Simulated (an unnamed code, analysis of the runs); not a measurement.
# Scatterers in a linear Rh chain, part 2 of 3

Aim: how strongly do single defects scatter electrons in this chain?

unnamed code; DFT PBE, plane waves, PAW; relaxation of a chain's period (the session's first sound run).

So far, conductance of the junction (G₀): step 5 (transmission between the leads, 14 atoms, defect HH set …) 0.845.

### Step 6. Conductance and thermopower from T(E), 14 atoms

This step: Landauer integrals over the computed T(E), interpolated linearly between its energies (analysis of the runs above).

Conductance and thermopower are moments of T(E) over the thermal window; sliding the window along E stands for a gate that leaves T(E) rigid.

Numbers from this step:

- conductance at 300 K, interpolated from T(E): 0.8457 G₀
- thermopower at 300 K: -1.355 μV/K
- Lorenz number over L0: 1.009
- spin polarisation of the transmission: -1.158 %

T(E) held rigid; rough near sharp steps of T(E). The conductance at 300 K by shift of the leads' level:

shift of the leads' level (eV), conductance at 300 K (G₀) and a bar from the least value:
```
    -1.65      0.731 ######
    -1.55      0.740 #######
    -1.45      0.750 ########
    -1.40      0.757 ########
    -1.30      0.776 ##########
    -1.20      0.819 ###############
    -1.10      0.868 ####################
    -1.05      0.825 ###############
    -0.95      0.711 ####
    -0.85      0.674 
    -0.75      0.683 #
    -0.65      0.697 ##
    -0.60      0.706 ###
    -0.50      0.726 #####
    -0.40      0.749 ########
    -0.30      0.779 ###########
    -0.20      0.826 ###############
    -0.15      0.846 #################
    -0.05      0.841 #################
     0.05      0.856 ##################
     0.15      0.880 #####################
     0.20      0.891 ######################
     0.30      0.911 ########################
     0.40      0.927 ##########################
     0.50      0.937 ###########################
     0.60      0.940 ###########################
     0.65      0.940 ###########################
     0.75      0.939 ###########################
     0.85      0.947 ############################
     0.95      0.971 ##############################
     1.05      0.884 #####################
     1.10      0.852 ##################
     1.20      0.785 ###########
     1.30      0.886 #####################
     1.40      0.707 ###
     1.45      0.688 #
     1.55      0.722 #####
     1.65      0.758 #########
```

T(E) held rigid; rough near sharp steps of T(E). Table of thermopower at 300 K by shift of the leads' level:

shift of the leads' level (eV), thermopower at 300 K (μV/K) and a bar from the least value:
```
    -1.65       -0.9 ########
    -1.55       -0.9 ########
    -1.40       -1.4 #######
    -1.30       -2.6 #####
    -1.20       -5.5 
    -1.10        2.9 ##############
    -0.95       10.3 ##########################
    -0.85        0.1 #########
    -0.75       -1.3 #######
    -0.65       -1.7 ######
    -0.50       -2.2 #####
    -0.40       -2.4 #####
    -0.30       -3.8 ###
    -0.15       -2.3 #####
    -0.05        0.2 #########
     0.05       -1.9 ######
     0.15       -1.9 ######
     0.30       -1.5 #######
     0.40       -1.0 #######
     0.50       -0.5 ########
     0.65        0.1 #########
     0.75       -0.2 #########
     0.85       -1.4 #######
     0.95        0.6 ##########
     1.10        4.3 ################
     1.20        0.8 ##########
     1.30       -2.8 ####
     1.40       12.6 ##############################
     1.55       -3.8 ###
     1.65       -3.3 ####
```

The two levels move by half the bias each and T(E) is held rigid. The current from the zero-bias T(E) by bias:

```tsv
bias (V)	current from the zero-bias T(E) (μA)
0.000	0
0.100	6.56
0.200	13.2
0.300	19.8
0.400	26.5
0.500	33.1
0.600	39.7
0.700	46.3
0.800	52.8
0.900	59.2
1.000	65.7
1.100	72.1
1.200	78.5
1.300	84.9
1.400	91.2
1.500	97.5
1.600	104
1.700	110
1.800	116
1.900	123
2.000	129
```

By hand, Mott's formula: S = −(π²k²T/3e) d ln T/dE, and π²k²T/3e = 7.33 μV/K × eV at 300 K. The computed T is 1.66 at -0.075 eV and 1.72 at +0.065 eV (both spins added), so d ln T/dE ≈ 0.242 per eV and S ≈ -1.77 μV/K, against -1.35 from the integrals.

The thermopower is -1.35 μV/K. The Lorenz ratio is 1.01, where the Wiedemann-Franz law gives 1. Moving the level by up to 0.1 eV either way gives -2.0 to 0.70 μV/K.

### Step 7. Transmission, 12 atoms, defect one atom moved sideways, not relaxed

This step: DFT PBE, plane waves, PAW; transmission of a junction in a chain (unnamed code).

System of this step: linear Rh chain, one atom moved sideways, not relaxed. The cell holds 12 atoms: 12 Rh. Cell: a = 7.500 Å, b = 7.500 Å, c = 26.929 Å, α = 90.0°, β = 90.0°, γ = 90.0°. Regions: held atoms, 8 atoms (8 Rh); free atoms, 4 atoms (4 Rh). Vacuum lies along a and b. The structure's axis is c.

The transmission is computed for this geometry in the same way.

Contents of input.yaml:

```yaml
crystal:
  lattice:
    - [7.5, 0.0, 0.0]
    - [0.0, 7.5, 0.0]
    - [0.0, 0.0, 26.9294922343]
  atoms:
    - { symbol: Rh, position: [0.5, 0.5, 0.0], spin: 0.27 }
    - { symbol: Rh, position: [0.5, 0.5, 0.083333333], spin: 0.27 }
    - { symbol: Rh, position: [0.5, 0.5, 0.166666667], spin: 0.27 }
    - { symbol: Rh, position: [0.5, 0.5, 0.25], spin: 0.27 }
    - { symbol: Rh, position: [0.5, 0.5, 0.333333333], spin: 0.27 }
    - { symbol: Rh, position: [0.5, 0.5, 0.416666667], spin: 0.27 }
    - { symbol: Rh, position: [0.606666667, 0.5, 0.5], spin: 0.27 }
    - { symbol: Rh, position: [0.5, 0.5, 0.583333333], spin: 0.27 }
    - { symbol: Rh, position: [0.5, 0.5, 0.666666667], spin: 0.27 }
    - { symbol: Rh, position: [0.5, 0.5, 0.75], spin: 0.27 }
    - { symbol: Rh, position: [0.5, 0.5, 0.833333333], spin: 0.27 }
    - { symbol: Rh, position: [0.5, 0.5, 0.916666667], spin: 0.27 }
magnetization:
  spin_polarized: true
kpoints:
  mp_grid: { grid: [1, 1, 5] }
scf:
  occupations: { method: fermi_dirac, width: 0.05 }
hamiltonian:
  xc: pbe
output:
  transmission:
    e_range: [-2, 2]
    de: 0.035
    kmesh: [1, 1]
    reduced_basis: true
    leads: [[11, 0]]
  dos: { projected: true, e_range: [-4, 3] }
  write_potential: true
  write_density: true
  volumetric_format: npy
```

The run is started by

```sh
> dft run input.yaml --threads 4 --pin off --max-ram 8192MiB --backend cpu --events-out ev --progress --plain --runs-dir out
```

Run time: 81 s. Hardware: 4 threads of Intel Xeon Platinum 8375C at 2.90GHz (Ice Lake), shared host; peak memory 4 GiB; 5 min of CPU time.

This step gave:

| Item | Value |
| --- | --- |
| energy at zero smearing | -76796.0930 eV |
| total moment | 2.556 μB |
| absolute moment | 2.620 μB |
| transmission at the energy nearest the Fermi level, spin up | 3.032 |
| transmission at the energy nearest the Fermi level, spin down | 3.766 |
| channels at the energy nearest the Fermi level, spin down | 6 |
| step of the lead's Hamiltonian | 29.9 meV |
| conductance of the junction | 3.175 G₀ |

The transmission by energy, zero at the Fermi level:

```tsv
energy (eV)	spin up	spin down
-2.000	2.60	2.39
-1.895	2.66	2.58
-1.790	2.71	2.65
-1.685	2.74	2.71
-1.615	2.77	2.74
-1.510	2.80	2.77
-1.405	2.90	2.80
-1.300	3.20	2.83
-1.195	3.71	3.33
-1.090	3.83	3.18
-0.985	4.40	3.33
-0.915	4.72	3.89
-0.810	5.00	4.54
-0.740	5.04	4.81
-0.705	5.03	4.93
-0.600	4.86	5.14
-0.495	4.52	5.04
-0.390	4.22	4.80
-0.285	4.23	4.60
-0.250	4.33	4.48
-0.215	4.30	4.32
-0.110	3.15	3.75
-0.005	3.03	3.77
0.100	2.92	3.16
0.205	2.81	3.21
0.310	2.69	3.19
0.415	2.57	3.08
0.485	2.49	2.96
0.590	2.38	2.73
0.695	2.27	2.46
0.800	2.14	2.19
0.905	1.95	1.97
1.010	1.68	1.83
1.115	1.37	1.79
1.185	1.28	1.44
1.290	1.05	1.41
1.395	0.988	0.995
1.500	0.985	0.987
1.605	0.983	0.983
1.710	0.981	0.981
1.815	0.979	0.979
1.885	0.978	0.977
```

The open channels of the lead by energy, zero at the Fermi level:

```tsv
energy (eV)	spin up	spin down
-2.000	3	3
-1.790	3	3
-1.615	3	3
-1.405	5	3
-1.195	5	5
-0.985	6	5
-0.810	6	6
-0.600	6	6
-0.390	6	6
-0.215	6	6
-0.005	4	6
0.205	4	4
0.415	4	4
0.590	4	4
0.800	4	4
1.010	4	4
1.185	3	3
1.395	1	1
1.605	1	1
1.815	1	1
```

Projected DOS an atom over height of the atomic layer and energy from the Fermi level. Layers: Rh Rh Rh Rh Rh Rh Rh Rh Rh Rh Rh Rh (hydrogen named only where alone); broadened by a Gaussian of 0.15 eV, since few k-points sample the long cell.

Ten even steps from '_' (0.43 states/eV) to '@' (4.87 states/eV), each cell a mean:
```
........__________......
------::::..__..::::----
....::----::..::----::..
........::::::::::......
::......::------::......
----------======--------
****####**********####**
##########%%##%%########
******##++%%@@%%++##****
##########%%@@%%########
%%######@@******@@######
**++**++++------++++**++
::::::......::......::::
__________..--..________
__..______..::..______..
______..__..::..__..____
..____..__..::..__..____
____..____......____..__
__....__..::..::..__....
::..__..::..__..::..__..
::::::----..__..----::::
========--..__..--======
```
Columns: height of the atomic layer (Å) from 0 to 24.7; rows upwards: energy from the Fermi level (eV) from -3.98 to 1.47.

Site moment by atom:

```tsv
atom	site moment (μB)
Rh1	0.119
Rh2	0.198
Rh3	0.253
Rh4	0.155
Rh5	0.063
Rh6	0.137
Rh7	0.249
Rh8	0.137
Rh9	0.063
Rh10	0.155
Rh11	0.253
Rh12	0.198
```

The conductance is 3.18 G₀, with 4 spin-up and 6 spin-down channels open in the lead. The lead's Hamiltonian steps by 29.9 meV, which the program calls too much for a lead.

### Step 8. Landauer integrals, 12 atoms

This step: Landauer integrals over the computed T(E), interpolated linearly between its energies (analysis of the runs above).

This step gave:

```
conductance at 300 K, interpolated from T(E) : 3.246 G₀
thermopower at 300 K                         : 6.102 μV/K
Lorenz number over L0                        : 0.9963
spin polarisation of the transmission        : -9.548 %
```

T(E) held rigid; rough near sharp steps of T(E). The conductance at 300 K by shift of the leads' level:

```tsv
shift of the leads' level (eV)	conductance at 300 K (G₀)
-1.6	2.76
-1.4	2.87
-1.2	3.43
-1.0	3.84
-0.8	4.77
-0.6	4.97
-0.4	4.52
-0.2	4.07
0.0	3.25
0.2	3.01
0.4	2.84
0.6	2.54
0.8	2.16
1.0	1.77
1.2	1.38
1.4	1.03
1.6	0.983
```

T(E) held rigid; rough near sharp steps of T(E). Thermopower at 300 K against shift of the leads' level:

shift of the leads' level (eV), thermopower at 300 K (μV/K) and a bar from the least value:
```
    -1.65       -1.0 ############
    -1.55       -1.0 ############
    -1.45       -1.9 ###########
    -1.40       -2.7 ##########
    -1.30       -7.9 ##
    -1.20       -4.8 #######
    -1.10       -3.0 #########
    -1.05       -6.2 #####
    -0.95       -9.6 
    -0.85       -6.4 ####
    -0.75       -2.9 #########
    -0.65       -0.1 #############
    -0.60        1.6 ################
    -0.50        5.0 ####################
    -0.40        1.9 ################
    -0.30        2.3 #################
    -0.20       11.0 #############################
    -0.15       11.9 ##############################
    -0.05        4.8 ####################
     0.05        4.6 ####################
     0.15        1.0 ###############
     0.20        1.2 ###############
     0.30        2.1 ################
     0.40        3.1 ##################
     0.50        4.1 ###################
     0.60        5.1 ####################
     0.65        5.5 #####################
     0.75        6.1 ######################
     0.85        6.8 #######################
     0.95        7.8 ########################
     1.05        8.0 #########################
     1.10        7.4 ########################
     1.20       11.3 #############################
     1.30       10.2 ############################
     1.40        8.8 ##########################
     1.45        3.2 ##################
     1.55        0.3 ##############
     1.65        0.2 ##############
```

The two levels move by half the bias each and T(E) is held rigid. Table of current from the zero-bias T(E) by bias:

```tsv
bias (V)	current from the zero-bias T(E) (μA)
0.000	0
0.100	25.1
0.200	50.2
0.300	75.9
0.400	103
0.500	131
0.600	159
0.700	188
0.800	216
0.900	245
1.000	273
1.100	302
1.200	331
1.300	360
1.400	389
1.500	417
1.600	444
1.700	470
1.800	496
1.900	520
2.000	542
```

The thermopower is 6.10 μV/K. The Lorenz ratio is 1.00, where the Wiedemann-Franz law gives 1. Moving the level by up to 0.1 eV either way gives 1.7 to 7.5 μV/K.

### Step 9. Transmission, 12 atoms, defect abrupt collinear domain wall

This step: DFT PBE, plane waves, PAW; transmission of a junction in a chain (unnamed code).

Contents of input.yaml:

```yaml
crystal:
  lattice:
    - [7.5, 0.0, 0.0]
    - [0.0, 7.5, 0.0]
    - [0.0, 0.0, 26.9294922343]
  atoms:
    - { symbol: Rh, position: [0.5, 0.5, 0.0], spin: 0.27 }
    - { symbol: Rh, position: [0.5, 0.5, 0.083333333], spin: 0.27 }
    - { symbol: Rh, position: [0.5, 0.5, 0.166666667], spin: 0.27 }
    - { symbol: Rh, position: [0.5, 0.5, 0.25], spin: 0.27 }
    - { symbol: Rh, position: [0.5, 0.5, 0.333333333], spin: 0.27 }
    - { symbol: Rh, position: [0.5, 0.5, 0.416666667], spin: 0.27 }
    - { symbol: Rh, position: [0.5, 0.5, 0.5], spin: -0.27 }
    - { symbol: Rh, position: [0.5, 0.5, 0.583333333], spin: -0.27 }
    - { symbol: Rh, position: [0.5, 0.5, 0.666666667], spin: -0.27 }
    - { symbol: Rh, position: [0.5, 0.5, 0.75], spin: -0.27 }
    - { symbol: Rh, position: [0.5, 0.5, 0.833333333], spin: -0.27 }
    - { symbol: Rh, position: [0.5, 0.5, 0.916666667], spin: -0.27 }
magnetization:
  spin_polarized: true
kpoints:
  mp_grid: { grid: [1, 1, 5] }
scf:
  occupations: { method: fermi_dirac, width: 0.05 }
hamiltonian:
  xc: pbe
output:
  transmission:
    e_range: [-2, 2]
    de: 0.035
    kmesh: [1, 1]
    reduced_basis: true
    leads: [[2, 3], [8, 9]]
  write_potential: true
  write_density: true
  volumetric_format: npy
```

Wall time 66 s (4 threads); peak memory 3.3 GiB.

This step gave:

- energy at zero smearing: -76795.9168 eV
- absolute moment: 1.797 μB
- transmission at the energy nearest the Fermi level, spin up: 4.000
- transmission at the energy nearest the Fermi level, spin down: 4.000
- step of the lead's Hamiltonian: 16.6 meV
- conductance of the junction: 4.003 G₀

The transmission by energy, zero at the Fermi level:

```tsv
energy (eV)	spin up	spin down
-2.000	3	3
-1.895	3	3
-1.790	3	3
-1.685	3	3
-1.615	3	3
-1.510	3	3
-1.405	3	3
-1.300	3	3
-1.195	4.99	4.99
-1.090	5.00	5.00
-0.985	5.00	5.00
-0.915	5.97	5.97
-0.810	6.00	6.00
-0.705	6.00	6.00
-0.600	6.00	6.00
-0.565	6.00	6.00
-0.495	6.00	6.00
-0.390	6.00	6.00
-0.285	5.98	5.98
-0.215	5.90	5.90
-0.110	4.00	4.00
-0.005	4.00	4.00
0.100	4.00	4.00
0.205	4.00	4.00
0.310	4.00	4.00
0.415	4.00	4.00
0.485	4.00	4.00
0.590	4.00	4.00
0.695	4.00	4.00
0.800	3.99	3.99
0.905	3.99	3.99
1.010	3.94	3.94
1.115	2.98	2.98
1.185	2.96	2.96
1.290	2.72	2.72
1.395	1	1
1.500	1	1
1.605	1	1
1.710	1	1
1.815	1	1
1.885	1	1
```

The open channels of the lead by energy, zero at the Fermi level:

```tsv
energy (eV)	spin up	spin down
-2.00	3	3
-1.90	3	3
-1.79	3	3
-1.69	3	3
-1.58	3	3
-1.48	3	3
-1.37	5	3
-1.23	5	5
-1.12	5	5
-1.02	6	5
-0.92	6	6
-0.81	6	6
-0.70	6	6
-0.60	6	6
-0.49	6	6
-0.39	6	6
-0.28	6	6
-0.18	6	6
-0.07	4	6
-0.01	4	6
0.07	4	4
0.17	4	4
0.28	4	4
0.38	4	4
0.48	4	4
0.59	4	4
0.69	4	4
0.80	4	4
0.91	4	4
1.01	4	4
1.11	3	4
1.22	3	3
1.36	1	3
1.47	1	1
1.57	1	1
1.68	1	1
1.78	1	1
1.89	1	1
1.99	1	1
```

Site moment by atom:

```tsv
atom	site moment (μB)
Rh1	0.054
Rh2	0.132
Rh3	0.162
Rh4	0.162
Rh5	0.132
Rh6	0.054
Rh7	-0.054
Rh8	-0.132
Rh9	-0.162
Rh10	-0.162
Rh11	-0.132
Rh12	-0.054
```

The conductance is 4.00 G₀, with 4 spin-up and 6 spin-down channels open in the lead. The lead's Hamiltonian steps by 16.6 meV, which the program lets pass, though it counts in the error estimate.

For the conductance of the junction, step 7 gave 3.18 G₀; this run, with other starting moments and defect abrupt collinear domain wall, gives 4.00 G₀ (+26 %).

(Part 2 of 3 ends here.)

[Logs are printed without paths, hosts, clocks, repeated set-up lines and the standing remarks that a program may print on its own settings, such as how far it seeks lower states.]

[Hosts, paths, dates, database ids (printed as entryN), source tags and the programs' standing remarks are cut or masked in the printed files.]
